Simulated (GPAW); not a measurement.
# Calculated records

```
! title: Core-hole calculation of the C K edge in rock-salt (TiC)₁₋ₓ(ZrC)ₓ at x = 0.75
! method: X-ray absorption from dipole matrix elements to empty bands, plane-wave PAW PBE (and 2 further levels or steps)
! program: GPAW 26.7.0
! settings of one run: absorber element C, edge K, core hole XCH, cutoff 500 eV, 4×4×4 k-mesh, smearing width 0.1 eV, charge keyword -1 e, hole distance 6.515 Å, k mesh spectrum 6×6×6, empty bands 142, core width tabulated 0.0868 eV
! cost: 6 runs, 21 min in all on 4 MPI ranks of AMD EPYC 9B45 (Zen 5), shared host (the runs of this entry)
! absorber and edge: C K, atom 4 of the ground-state input (counted from 1)
! surroundings: 1 Ti at 2.30 Å, 4 Zr at 2.30 Å and 1 Ti at 2.31 Å (octahedral)
! highest intensity below 16 eV: 3.6 eV above the zero, height 2.14
! photon energy of the zero, with the added terms: 281.3 eV (raw 288.0 eV; uncertain by a few eV)
CELL_PARAMETERS angstrom
0.00000 4.60700 4.60700
4.60700 0.00000 4.60700
4.60700 4.60700 0.00000
ATOMIC_POSITIONS crystal
Zr 0.00008 0.99980 0.00015
C 0.74991 0.24970 0.25032
Zr 0.99986 0.99981 0.50052
C 0.75052 0.25041 0.74972
Zr 0.00012 0.49965 0.00035
C 0.74888 0.75076 0.24949
Ti 0.99996 0.49933 0.50074
C 0.74975 0.74997 0.75006
Ti 0.50014 0.99850 0.00062
C 0.24924 0.25062 0.25086
Zr 0.50007 0.99986 0.50006
C 0.24980 0.24983 0.75015
Zr 0.49979 0.49959 0.00048
C 0.25052 0.75013 0.24958
Zr 0.49996 0.49981 0.50041
C 0.24990 0.74967 0.75044
```

[Logs are printed without paths, hosts, clocks, repeated set-up lines and the standing remarks that a program may print on its own settings, such as how far it seeks lower states.]

[Hosts, paths, dates, database ids (printed as entryN), source tags and the programs' standing remarks are cut or masked in the printed files.]

[Lists of maxima count a maximum above −3 eV only where it reaches 4 % of the highest in the window and stands out from its surroundings by 2 % of it (1.5 % where it reaches 55 %); shoulders and weaker maxima are passed over, and of the rest the first, up to two pre-edge ones and the few strongest are named.]
